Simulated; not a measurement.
# Simulated STM of Co(0001)-(2x1)-As, fcc site, part 2 of 3

Aim: Tersoff-Hamann images and vacuum spectra of Co(0001)-(2x1)-As, fcc site.

Plane-wave DFT, LDA, built-in PAW (the session's first sound run).

So far, work function, upper face (eV): step 2 (relaxing the slab) 4.86.

### Step 3. Band densities for the images

This step: plane-wave DFT, LDA, built-in PAW; Tersoff-Hamann images.

In the Tersoff-Hamann model the current follows the density of the states between the Fermi level and the bias, at the tip's place. That density is a faint tail, so the mesh is dense, empty bands are added and converged tightly, and narrow windows give the spectrum.

Input file input.yaml:

```yaml
crystal:
  lattice:
    - [5.02, 0.0, 0.0]
    - [1.255, 2.1737237635, 0.0]
    - [0.0, 0.0, 25.1421596211]
  atoms:
    - { symbol: Co, position: [0.33333333, 0.66666667, 0.3380775609], spin: 1.7 }
    - { symbol: Co, position: [0.83333333, 0.66666667, 0.3380775609], spin: 1.7 }
    - { symbol: Co, position: [0.0, 0.0, 0.4190415684], spin: 1.7 }
    - { symbol: Co, position: [0.5, 0.0, 0.4190415684], spin: 1.7 }
    - { symbol: Co, position: [0.3340500076, 0.6661983875, 0.496218401], spin: 1.7 }
    - { symbol: Co, position: [0.8333878383, 0.6667731855, 0.4942974747], spin: 1.7 }
    - { symbol: Co, position: [-0.0109106336, 0.0110222041, 0.5703907933], spin: 1.7 }
    - { symbol: Co, position: [0.5037678213, -0.0035689449, 0.571395827], spin: 1.7 }
    - { symbol: As, position: [0.1715351163, 0.328490628, 0.642600035] }
magnetization:
  spin_polarized: true
kpoints:
  mp_grid: { grid: [18, 30, 1] }
hamiltonian:
  xc: lda
scf:
  occupations: { method: fermi_dirac, width: 0.05 }
  convergence: { dr2_threshold: 1.0e-09 }
  n_extra_bands: 20
efield:
  axis: 3
  dipole_correction: true
  ramp_position: 0.97
  ramp_width: 0.06
output:
  band_densities:
    - { e_range: [-0.05, 0] }
    - { e_range: [-0.4, 0] }
    - { e_range: [-1.2, 0] }
    - { e_range: [0, 0.05] }
    - { e_range: [0, 0.4] }
    - { e_range: [0, 1.2] }
    - { e_range: [-2.0, -1.8] }
    - { e_range: [-1.8, -1.6] }
    - { e_range: [-1.6, -1.4] }
    - { e_range: [-1.4, -1.2] }
    - { e_range: [-1.2, -1.0] }
    - { e_range: [-1.0, -0.8] }
    - { e_range: [-0.8, -0.6] }
    - { e_range: [-0.6, -0.4] }
    - { e_range: [-0.4, -0.2] }
    - { e_range: [-0.2, 0.0] }
    - { e_range: [0.0, 0.2] }
    - { e_range: [0.2, 0.4] }
    - { e_range: [0.4, 0.6] }
    - { e_range: [0.6, 0.8] }
    - { e_range: [0.8, 1.0] }
    - { e_range: [1.0, 1.2] }
    - { e_range: [1.2, 1.4] }
    - { e_range: [1.4, 1.6] }
    - { e_range: [1.6, 1.8] }
    - { e_range: [1.8, 2.0] }
  band_residual_tolerance: 0.0001
  dos: { projected: true, e_range: [-5, 4] }
  write_potential: true
  write_density: true
  volumetric_format: npy
```

Run with:

```sh
$ dft run input.yaml --threads 4 --pin off --max-ram 12288MiB --backend cpu --events-out ev --progress --plain --runs-dir out
```

Numbers of over 12 decimals in the logs are rounded to 6 here.

Output:

```text
Warning: the band count 96 (scf.n_extra_bands) hosts the net moment |M| = 13.6000 μB (N_el = 151) but caps the reachable moment at 2·n_bands − N_el = 41.0000 μB, below the 99 bands that the automatic rule leaves for it — a moment growing past the seed, or the majority channel's smearing tail, pins there with fewer empty majority states than that count leaves; raise or omit scf.n_extra_bands unless the cap is intended
[...]
Crystal: 9 atoms, lattice volume = 274.354 Å³
Basis set: ecut = 420 eV, 5391 PW (Γ)
Bands: 96, of which v1, the nominal top of the filled ones, is band 76 counted from 1 (75 counted from 0)
Symmetry: 1 space group operations
k-points: 272 of 540 (time reversal used)
[...]
Starting moments: Σ|m| = 13.6 μB on 8 of 9 sites
[...]
SCF iter   1: F=—  HF=-45269.119545 eV  |F-HF|=—  |Δ(HF+E_count)|=         —  Δρ=4.69e-2 (↑3.03e-2 ↓4.69e-2)  dr2=2.02e1  dr2_m=1.38e0  M=12.591 μB ∫|m|=13.059 μB  β_m=1.00  ethr=3.10e-3  p=0.000 e·Å  D=1.48e-6 V/Å  ΔV_dip=-0.00 eV  dr2_dipole=1.09e0  V_vac-E_F(+/−)=7.62/7.62 eV  ⟨swp⟩=10.6  Hψ=272117  notcnv=0  defer=1041
[...]
SCF iter  18: F=-45272.866109 eV  HF=-45272.866109 eV  |F-HF|=2.62e-10  |Δ(HF+E_count)|=   1.68e-8  Δρ=6.33e-8 (↑2.92e-8 ↓6.33e-8)  dr2=3.26e-11  dr2_m=1.56e-12  M=11.933 μB ∫|m|=12.869 μB  ethr=1.00e-12  p=0.029 e·Å  D=1.89e-2 V/Å  ΔV_dip=-0.47 eV  dr2_dipole=3.02e-12  V_vac-E_F(+/−)=4.87/5.35 eV  ⟨swp⟩=4.9  Hψ=137010  notcnv=0
SCF 1 converged in 18 iterations: F = -45272.866109 eV  dr2 = 3.26e-11
[...]
NSCF: frozen V_eff on 3 k-points
efield: sawtooth ramp at fractional position 0.9700 (kept from the solve that this one continues, or follows in the run), width 0.0600; the density the first Hamiltonian is built on has a dipole p = 0.029 e·Å; the dipole correction subtracts the counter field D = 1.89e-2 V/Å, which shifts the + side's vacuum level by -0.47 eV against the − side's; the planar-averaged density in the ramp window peaks in size at 1.1e-5 e/Å³
SCF converged after 18 iterations
Magnetization: 11.9329 μB (81.4664 up, 69.5336 down)
Absolute magnetization: 12.8727 μB (∫|ρ↑−ρ↓|, with the PAW one-centre terms)
[...]
Per-site moments (μB) at R_I (Å): [(1.772620, 1.030734), (1.766482, 1.030734), (1.646760, 0.982989), (1.656470, 0.983166), (1.603268, 0.984112), (1.510411, 0.982989), (1.088180, 0.967366), (1.271132, 0.948849), (-0.030591, 0.948849)]
Free energy (F): -45272.866109 eV
[...]
Internal energy: -45272.783768 eV  (E = F + TS)
E sigma→0 (E₀):  -45272.824938 eV
Entropy (-TS):   -0.082341 eV (-9.149 meV/atom)
Fermi energy:    3.490363 eV
Dipole field:    D = 0.018852 V/Å  (p = 0.028583 e·Å, saw-weighted, corrected)
Work function:   Φ+ = 4.8722 eV   Φ− = 5.3461 eV
[...]
--- Band table (eV; the first three rows and the last of 544) ---
  k-point 0 ↑: bands = [... 72 lower, 2.5247, 2.6133, 2.6336, 2.8139, 2.8359, 2.8465, 2.9037, 2.9996, ... 16 higher]
  k-point 1 ↑: bands = [... 72 lower, 2.4505, 2.5989, 2.6339, 2.8034, 2.8292, 2.8578, 2.8799, 2.9247, ... 16 higher]
  k-point 2 ↑: bands = [... 72 lower, 2.3752, 2.5126, 2.6110, 2.6703, 2.7436, 2.8409, 2.8540, 2.9571, ... 16 higher]
  k-point 271 ↓: bands = [... 72 lower, 4.0632, 4.2979, 4.3209, 4.4339, 4.5687, 4.6836, 4.7128, 5.5083, ... 16 higher]
--- Band densities, each state counted as filled ---
  window                                       electrons  max residual (eV)  cut levels
  e_range: [-0.05, 0]                0.112963 + 0.464815             3.8e-6           0
  e_range: [-0.4, 0]                 1.122222 + 2.900000             3.8e-6           0
  e_range: [-1.2, 0]                9.753704 + 11.125926             3.8e-6           0
  e_range: [0, 0.05]                 0.085185 + 0.440741             4.0e-6           0
  e_range: [0, 0.4]                  0.727778 + 2.781481             9.4e-6           0
  e_range: [0, 1.2]                 2.124074 + 11.344444             5.0e-5           0
  e_range: [-2, -1.8]                1.988889 + 0.888889             3.0e-6           0
  e_range: [-1.8, -1.6]              1.607407 + 1.372222             3.0e-6           0
  e_range: [-1.6, -1.4]              2.007407 + 1.807407             3.0e-6           0
  e_range: [-1.4, -1.2]              1.788889 + 1.842593             2.9e-6           0
  e_range: [-1.2, -1]                1.566667 + 1.950000             2.9e-6           0
  e_range: [-1, -0.8]                2.183333 + 2.788889             3.0e-6           0
  e_range: [-0.8, -0.6]              2.685185 + 1.616667             2.9e-6           0
  e_range: [-0.6, -0.4]              2.196296 + 1.870370             3.0e-6           0
  e_range: [-0.4, -0.2]              0.624074 + 1.311111             3.0e-6           0
  e_range: [-0.2, 0]                 0.498148 + 1.588889             3.8e-6           0
  e_range: [0, 0.2]                  0.348148 + 1.435185             9.4e-6           0
  e_range: [0.2, 0.4]                0.379630 + 1.346296             9.2e-6           0
  e_range: [0.4, 0.6]                0.368519 + 1.461111             5.0e-5           0
  e_range: [0.6, 0.8]                0.359259 + 2.077778             4.9e-5           0
  e_range: [0.8, 1]                  0.346296 + 2.335185             4.9e-5           0
  e_range: [1, 1.2]                  0.322222 + 2.688889             4.5e-5           0
  e_range: [1.2, 1.4]                0.283333 + 1.037037             4.9e-5           0
  e_range: [1.4, 1.6]                0.359259 + 0.525926             3.7e-5           0
  e_range: [1.6, 1.8]                0.251852 + 0.546296             4.4e-5           0
  e_range: [1.8, 2]                  0.231481 + 0.392593             3.1e-5           0
```

Wall time 24 min (4 threads of Arm Neoverse V1, shared host); peak memory 12 GiB.

Numbers from this step:

| Quantity | Value |
| --- | --- |
| energy at zero smearing | -45272.8249 eV |
| total moment | 11.93 μB |
| work function, upper face | 4.872 eV |
| work function, lower face | 5.346 eV |
| dipole along the normal | 0.02858 e·Å |
| decay constant at -0.05 V | 1.217 Å⁻¹ |
| decay constant at -0.4 V | 1.276 Å⁻¹ |
| decay constant at -1.2 V | 1.304 Å⁻¹ |
| decay constant at +0.05 V | 1.232 Å⁻¹ |
| decay constant at +0.4 V | 1.220 Å⁻¹ |
| decay constant at +1.2 V | 1.171 Å⁻¹ |
| step between the vacuum levels | -0.4740 eV |

Tip height over the top atom over a1 and a2. Constant current at the density 9.168e-07 e/Å^3, sample bias +0.4 V.

Ten even steps from '0' (4.40 Å) to '9' (4.58 Å):
```
789988754210012356
789988654210012356
789987654210012456
889987653210012457
899987653210012457
899987653210012457
899987653200012457
899998653200012457
899998653200002457
899998653200002357
899998753200002357
899998753200001357
899998754200001356
899998754210001356
799998754210001356
789998754210001356
789998754210002356
789998754210012356
```
Columns: a1 from 0 to 0.944; rows upwards: a2 from 0 to 0.944.

Tip height over the top atom over a1 and a2. Constant current at the density 1.124e-06 e/Å^3, sample bias +0.4 V, tip polarisation 0.4 along the up spin.

Ten even steps from '_' (4.41 Å) to '@' (4.57 Å):
```
##%%@@@@@@%%##**==--..______::--==**
##%%@@@@%%%%##++==::..____..::--++**
##%%@@@@%%%%##++==::..____..::--++**
##%%@@@@%%%%##++==::..____..::--++**
%%%%@@@@%%%%**++==::..____..::--++**
%%@@@@@@%%%%**++==::..____..::--++##
%%@@@@@@@@%%**++--::..______::--++##
%%@@@@@@@@%%##++--::..______::--++##
%%@@@@@@@@%%##++--::..______::--++##
%%@@@@@@@@%%##++==::..______..--++##
%%@@@@@@@@%%##++==::..______..--++**
%%@@@@@@@@%%##++==::..______..--++**
%%@@@@@@@@%%##**==::..______..--==**
%%@@@@@@@@%%##**==::..______..--==**
##%%@@@@@@%%##**==::..______..--==**
##%%@@@@@@%%##**==::..______..--==**
##%%@@@@@@%%##**==--..______..--==**
##%%@@@@@@%%##**==--..______..--==**
```
Columns: a1 from 0 to 0.944; rows upwards: a2 from 0 to 0.944.

Tip height over the top atom over a1 and a2. Constant current at the density 1.569e-04 e/Å^3, sample bias +1.2 V.

Ten even steps from '_' (2.74 Å) to '@' (3.16 Å):
```
##%%%%%%%%%%##**++--::......--==++**
##%%%%%%%%####**++--::....::--==++**
##%%%%%%%%##****==--::....::--==**##
%%%%%%%%%%##**++==--::....::--++**##
%%%%%%%%%%##**++==--::....::--++**##
%%@@@@%%%%##**++==::......::--++**##
%%@@@@@@%%##**++==::..____..--++**%%
@@@@@@@@%%##**++==::..____..--++**%%
@@@@@@@@@@%%**++==::..____..--==**%%
@@@@@@@@@@%%##++==::..____..::==**##
%%@@@@@@@@%%##**==::..______::==**##
%%@@@@@@@@%%##**==::..______::==++##
%%@@@@@@@@%%##**==--..______::--++##
%%@@@@@@@@%%##**++--..______..--++**
##%%@@@@@@%%%%**++--::______::--++**
##%%@@@@@@%%##**++--::..__..::--++**
##%%%%@@@@%%##**++--::..__..::--++**
##%%%%%%%%%%##**++--::......::==++**
```
Columns: a1 from 0 to 0.944; rows upwards: a2 from 0 to 0.944.

Tip height over the top atom over a1 and a2. Constant current at the density 1.023e-06 e/Å^3, sample bias -0.4 V, tip polarisation 0.4 along the up spin.

Ten even steps from '_' (4.36 Å) to '@' (4.60 Å):
```
%%%%@@@@%%##**++--::..____..--==**##
%%%%@@@@%%##**++--::..____..--==**##
%%@@@@@@%%##**++--::..____..--==**##
%%@@@@@@%%##**++--::..____..--==**##
%%@@@@@@%%##**==--..______..--==**##
%%@@@@@@%%##**==--..______..--==**##
%%@@@@@@%%##**==--..______..--==**##
@@@@@@@@%%##**==--..______..--==**##
@@@@@@@@@@##**==--..______..--==**##
@@@@@@@@@@%%**++--..______..::==**##
%%@@@@@@@@%%**++--..______..::==**##
%%@@@@@@@@%%**++--..______..::==**##
%%@@@@@@@@%%##++--..______..::==**##
%%@@@@@@@@%%##++--::______..::==++##
%%@@@@@@@@%%##++--::______..::==++##
%%@@@@@@@@%%##++--::..____..::==++##
%%@@@@@@@@%%##++--::..____..::==++##
%%%%@@@@%%%%**++--::..____..::==++##
```
Columns: a1 from 0 to 0.944; rows upwards: a2 from 0 to 0.944.

Density over a1 and a2. Constant height 4.5 Å over the top atom, sample bias +1.2 V.

Values in units of 1e-6 e/Å³, 12 rows by 16 columns, each cell a mean:
```
5.1 5.3 5.4 5.4 5.2 5.0 4.7 4.4 4.1 3.9 3.9 3.9 4.1 4.3 4.6 4.9
5.2 5.3 5.4 5.3 5.2 5.0 4.7 4.4 4.1 3.9 3.9 3.9 4.1 4.3 4.6 4.9
5.2 5.4 5.4 5.3 5.2 4.9 4.7 4.4 4.1 3.9 3.9 3.9 4.1 4.4 4.7 5.0
5.3 5.4 5.5 5.4 5.2 4.9 4.6 4.3 4.1 3.9 3.9 3.9 4.1 4.4 4.7 5.0
5.3 5.5 5.5 5.4 5.2 4.9 4.6 4.3 4.0 3.9 3.8 3.9 4.1 4.4 4.7 5.0
5.3 5.5 5.5 5.5 5.3 5.0 4.6 4.3 4.0 3.9 3.8 3.9 4.1 4.3 4.7 5.0
5.3 5.5 5.6 5.5 5.3 5.0 4.7 4.3 4.0 3.9 3.8 3.9 4.0 4.3 4.6 5.0
5.3 5.5 5.6 5.5 5.3 5.0 4.7 4.4 4.1 3.9 3.8 3.8 4.0 4.3 4.6 5.0
5.3 5.5 5.6 5.5 5.3 5.1 4.7 4.4 4.1 3.9 3.8 3.8 4.0 4.2 4.6 4.9
5.2 5.4 5.5 5.5 5.3 5.1 4.8 4.4 4.1 3.9 3.8 3.9 4.0 4.2 4.5 4.9
5.2 5.4 5.5 5.4 5.3 5.1 4.8 4.4 4.1 3.9 3.8 3.9 4.0 4.2 4.5 4.8
5.1 5.3 5.4 5.4 5.3 5.0 4.7 4.4 4.1 3.9 3.9 3.9 4.0 4.3 4.5 4.8
```
Columns: a1 from 0 to 0.944; rows upwards: a2 from 0 to 0.944.

Local density of states 4 A over the top atom against energy, zero at the Fermi level; values in e/(Å³ eV):

| energy (eV) | mean over the cell | over As (atom 9) | over Co (atom 7) |
| --- | --- | --- | --- |
| -1.90 | 2.5e-6 | 3.9e-6 | 2.1e-6 |
| -1.70 | 3.6e-6 | 6.2e-6 | 3.7e-6 |
| -1.50 | 4.8e-6 | 7.8e-6 | 5.6e-6 |
| -1.30 | 5.9e-6 | 9.1e-6 | 6.8e-6 |
| -1.10 | 2.9e-6 | 4.7e-6 | 3.0e-6 |
| -0.90 | 4.5e-6 | 6.7e-6 | 5.0e-6 |
| -0.70 | 4.0e-6 | 5.7e-6 | 4.5e-6 |
| -0.50 | 5.9e-6 | 9.1e-6 | 7.6e-6 |
| -0.30 | 8.0e-6 | 1.1e-5 | 1.0e-5 |
| -0.10 | 1.0e-5 | 1.5e-5 | 1.3e-5 |
| -0.03 | 1.2e-5 | 1.6e-5 | 1.5e-5 |
| 0.03 | 8.2e-6 | 1.1e-5 | 9.1e-6 |
| 0.10 | 7.3e-6 | 9.6e-6 | 8.0e-6 |
| 0.30 | 8.2e-6 | 1.1e-5 | 9.2e-6 |
| 0.50 | 1.2e-5 | 1.6e-5 | 1.4e-5 |
| 0.70 | 1.1e-5 | 1.3e-5 | 1.2e-5 |
| 0.90 | 1.7e-5 | 2.2e-5 | 1.9e-5 |
| 1.10 | 1.9e-5 | 2.4e-5 | 2.1e-5 |
| 1.30 | 2.0e-5 | 2.5e-5 | 2.3e-5 |
| 1.50 | 2.9e-5 | 3.7e-5 | 3.3e-5 |
| 1.70 | 2.6e-5 | 3.2e-5 | 2.9e-5 |
| 1.90 | 2.5e-5 | 3.2e-5 | 2.8e-5 |

Table of spin polarisation of the vacuum states at 4 A by energy, zero at the Fermi level:

| energy (eV) | mean over the cell | over As (atom 9) | over Co (atom 7) |
| --- | --- | --- | --- |
| -1.90 | 0.387 | 0.331 | 0.459 |
| -1.70 | 0.223 | 0.128 | 0.383 |
| -1.50 | 0.187 | 0.196 | 0.297 |
| -1.30 | -0.0711 | -0.0394 | 0.0180 |
| -1.10 | -0.116 | 0.0236 | 0.0227 |
| -0.90 | -0.0694 | -0.0361 | -0.0154 |
| -0.70 | -0.116 | -0.136 | -0.125 |
| -0.50 | -0.223 | -0.301 | -0.256 |
| -0.30 | 0.00543 | -0.0710 | -0.0750 |
| -0.10 | -0.0436 | -0.124 | -0.117 |
| -0.03 | 0.0542 | -0.0488 | -0.0232 |
| 0.03 | 0.157 | 0.0515 | 0.0468 |
| 0.10 | 0.422 | 0.302 | 0.327 |
| 0.30 | 0.656 | 0.597 | 0.646 |
| 0.50 | 0.155 | 0.163 | 0.142 |
| 0.70 | 0.310 | 0.363 | 0.311 |
| 0.90 | 0.0263 | 0.115 | 0.0170 |
| 1.10 | -0.271 | -0.219 | -0.270 |
| 1.30 | -0.198 | -0.0771 | -0.120 |
| 1.50 | 0.0697 | 0.0757 | 0.0689 |
| 1.70 | -0.195 | -0.165 | -0.190 |
| 1.90 | 0.00964 | -0.00405 | 0.0241 |

States from 0 to 0.4 eV. The planar mean of the window's density by height over the top atom:

| height over the top atom (Å) | planar mean of the window's density (e/Å³) |
| --- | --- |
| 1.50 | 0.00131 |
| 1.75 | 7.3e-4 |
| 2.00 | 4.1e-4 |
| 2.25 | 2.2e-4 |
| 2.50 | 1.2e-4 |
| 2.75 | 6.6e-5 |
| 3.00 | 3.6e-5 |
| 3.25 | 1.9e-5 |
| 3.50 | 1.1e-5 |
| 3.75 | 5.7e-6 |
| 4.00 | 3.1e-6 |
| 4.25 | 1.7e-6 |
| 4.50 | 9.2e-7 |
| 4.75 | 5.0e-7 |
| 5.00 | 2.7e-7 |
| 5.25 | 1.5e-7 |
| 5.50 | 8.1e-8 |
| 5.75 | 4.5e-8 |
| 6.00 | 2.5e-8 |
| 6.25 | 1.4e-8 |
| 6.50 | 7.5e-9 |
| 6.75 | 4.1e-9 |
| 7.00 | 2.3e-9 |

Projected DOS per atom over height of the atomic layer and energy from the Fermi level. Layers: Co2 Co2 Co2 Co2 As from below.

Ten even steps from '_' (0.11 states/eV) to '@' (3.10 states/eV), each cell a mean:
```
__________
__________
__________
__________
________..
________..
::--::....
++++++--..
==::::--..
==::::--__
--====++..
@@@@@@##__
@@******__
##++++##..
**++==++..
@@##**##..
++++++++::
--======..
--====--..
..------::
..----::..
__::::....
```
Columns: height of the atomic layer (Å) from 8.5 to 16.2 (not evenly spaced); rows upwards: energy from the Fermi level (eV) from -4.97 to 3.92.

Site moment by atom:

| atom | site moment (μB) |
| --- | --- |
| Co1 | 1.77 |
| Co2 | 1.77 |
| Co3 | 1.65 |
| Co4 | 1.66 |
| Co5 | 1.60 |
| Co6 | 1.51 |
| Co7 | 1.09 |
| Co8 | 1.27 |
| As9 | -0.03 |

Spin density in the ca plane at fractional y = 0.000, with atoms of Co within 0.2 Å of it.

Values in e/Å³, 7 rows by 16 columns, each cell a mean:
```
0.0 0.0 0.1 1.1 0.0 0.0 0.1 0.8 0.0 0.0 0.0 0.0 0.0 0.0 0.0 0.0
0.0 0.1 0.0 0.0 0.0 0.1 0.0 0.0 0.0 0.0 0.0 0.0 0.0 0.0 0.0 0.0
0.0 0.0 0.0 0.5 0.0 0.0 0.0 0.4 0.0 0.0 0.0 0.0 0.0 0.0 0.0 0.0
0.0 0.0 0.1 2.7 0.1 0.0 0.2 1.8 0.0 0.0 0.0 0.0 0.0 0.0 0.0 0.0
0.0 0.1 0.0 0.2 0.0 0.1 0.0 0.1 0.0 0.0 0.0 0.0 0.0 0.0 0.0 0.0
0.0 0.1 0.0 0.1 0.0 0.1 0.0 0.0 0.0 0.0 0.0 0.0 0.0 0.0 0.0 0.0
0.0 0.0 0.1 2.1 0.0 0.0 0.2 1.1 0.0 0.0 0.0 0.0 0.0 0.0 0.0 0.0
```
Columns run along c (16.0 Å, from fractional 0.29 to 0.93 of the cell), rows up along a (5.0 Å). Atoms in or near the plane, at fractional coordinates: Co at (0.42, 0.00), Co at (0.42, 0.50), Co at (0.57, 0.99), Co at (0.57, 0.50).

Band density in the ca plane at fractional y = 0.000, with atoms of Co within 0.2 Å of it.

Values in units of 1e-2 Å⁻³, 7 rows by 16 columns, each cell a mean:
```
0.2 0.2 0.3 3.2 0.2 0.1 0.6 4.4 0.1 0.1 0.0 0.0 0.0 0.0 0.0 0.0
0.3 0.6 0.2 0.2 0.2 0.4 0.2 0.2 0.1 0.0 0.0 0.0 0.0 0.0 0.0 0.0
0.2 0.2 0.2 1.5 0.2 0.2 0.4 1.8 0.2 0.0 0.0 0.0 0.0 0.0 0.0 0.0
0.1 0.1 0.3 6.4 0.2 0.1 1.0 8.5 0.3 0.1 0.0 0.0 0.0 0.0 0.0 0.0
0.2 0.4 0.2 0.6 0.1 0.2 0.2 0.6 0.2 0.2 0.0 0.0 0.0 0.0 0.0 0.0
0.3 0.5 0.2 0.3 0.2 0.3 0.1 0.3 0.1 0.1 0.0 0.0 0.0 0.0 0.0 0.0
0.1 0.1 0.3 5.9 0.3 0.1 1.0 6.3 0.1 0.1 0.0 0.0 0.0 0.0 0.0 0.0
```
Columns run along c (16.0 Å, from fractional 0.29 to 0.93 of the cell), rows up along a (5.0 Å). Atoms in or near the plane, at fractional coordinates: Co at (0.42, 0.00), Co at (0.42, 0.50), Co at (0.57, 0.99), Co at (0.57, 0.50).

(Part 2 of 3 ends here.)

[Logs are printed without paths, hosts, clocks, repeated set-up lines and the standing remarks that a program may print on its own settings, such as how far it seeks lower states.]

[Hosts, paths, dates, database ids (printed as entryN), source tags and the programs' standing remarks are cut or masked in the printed files.]
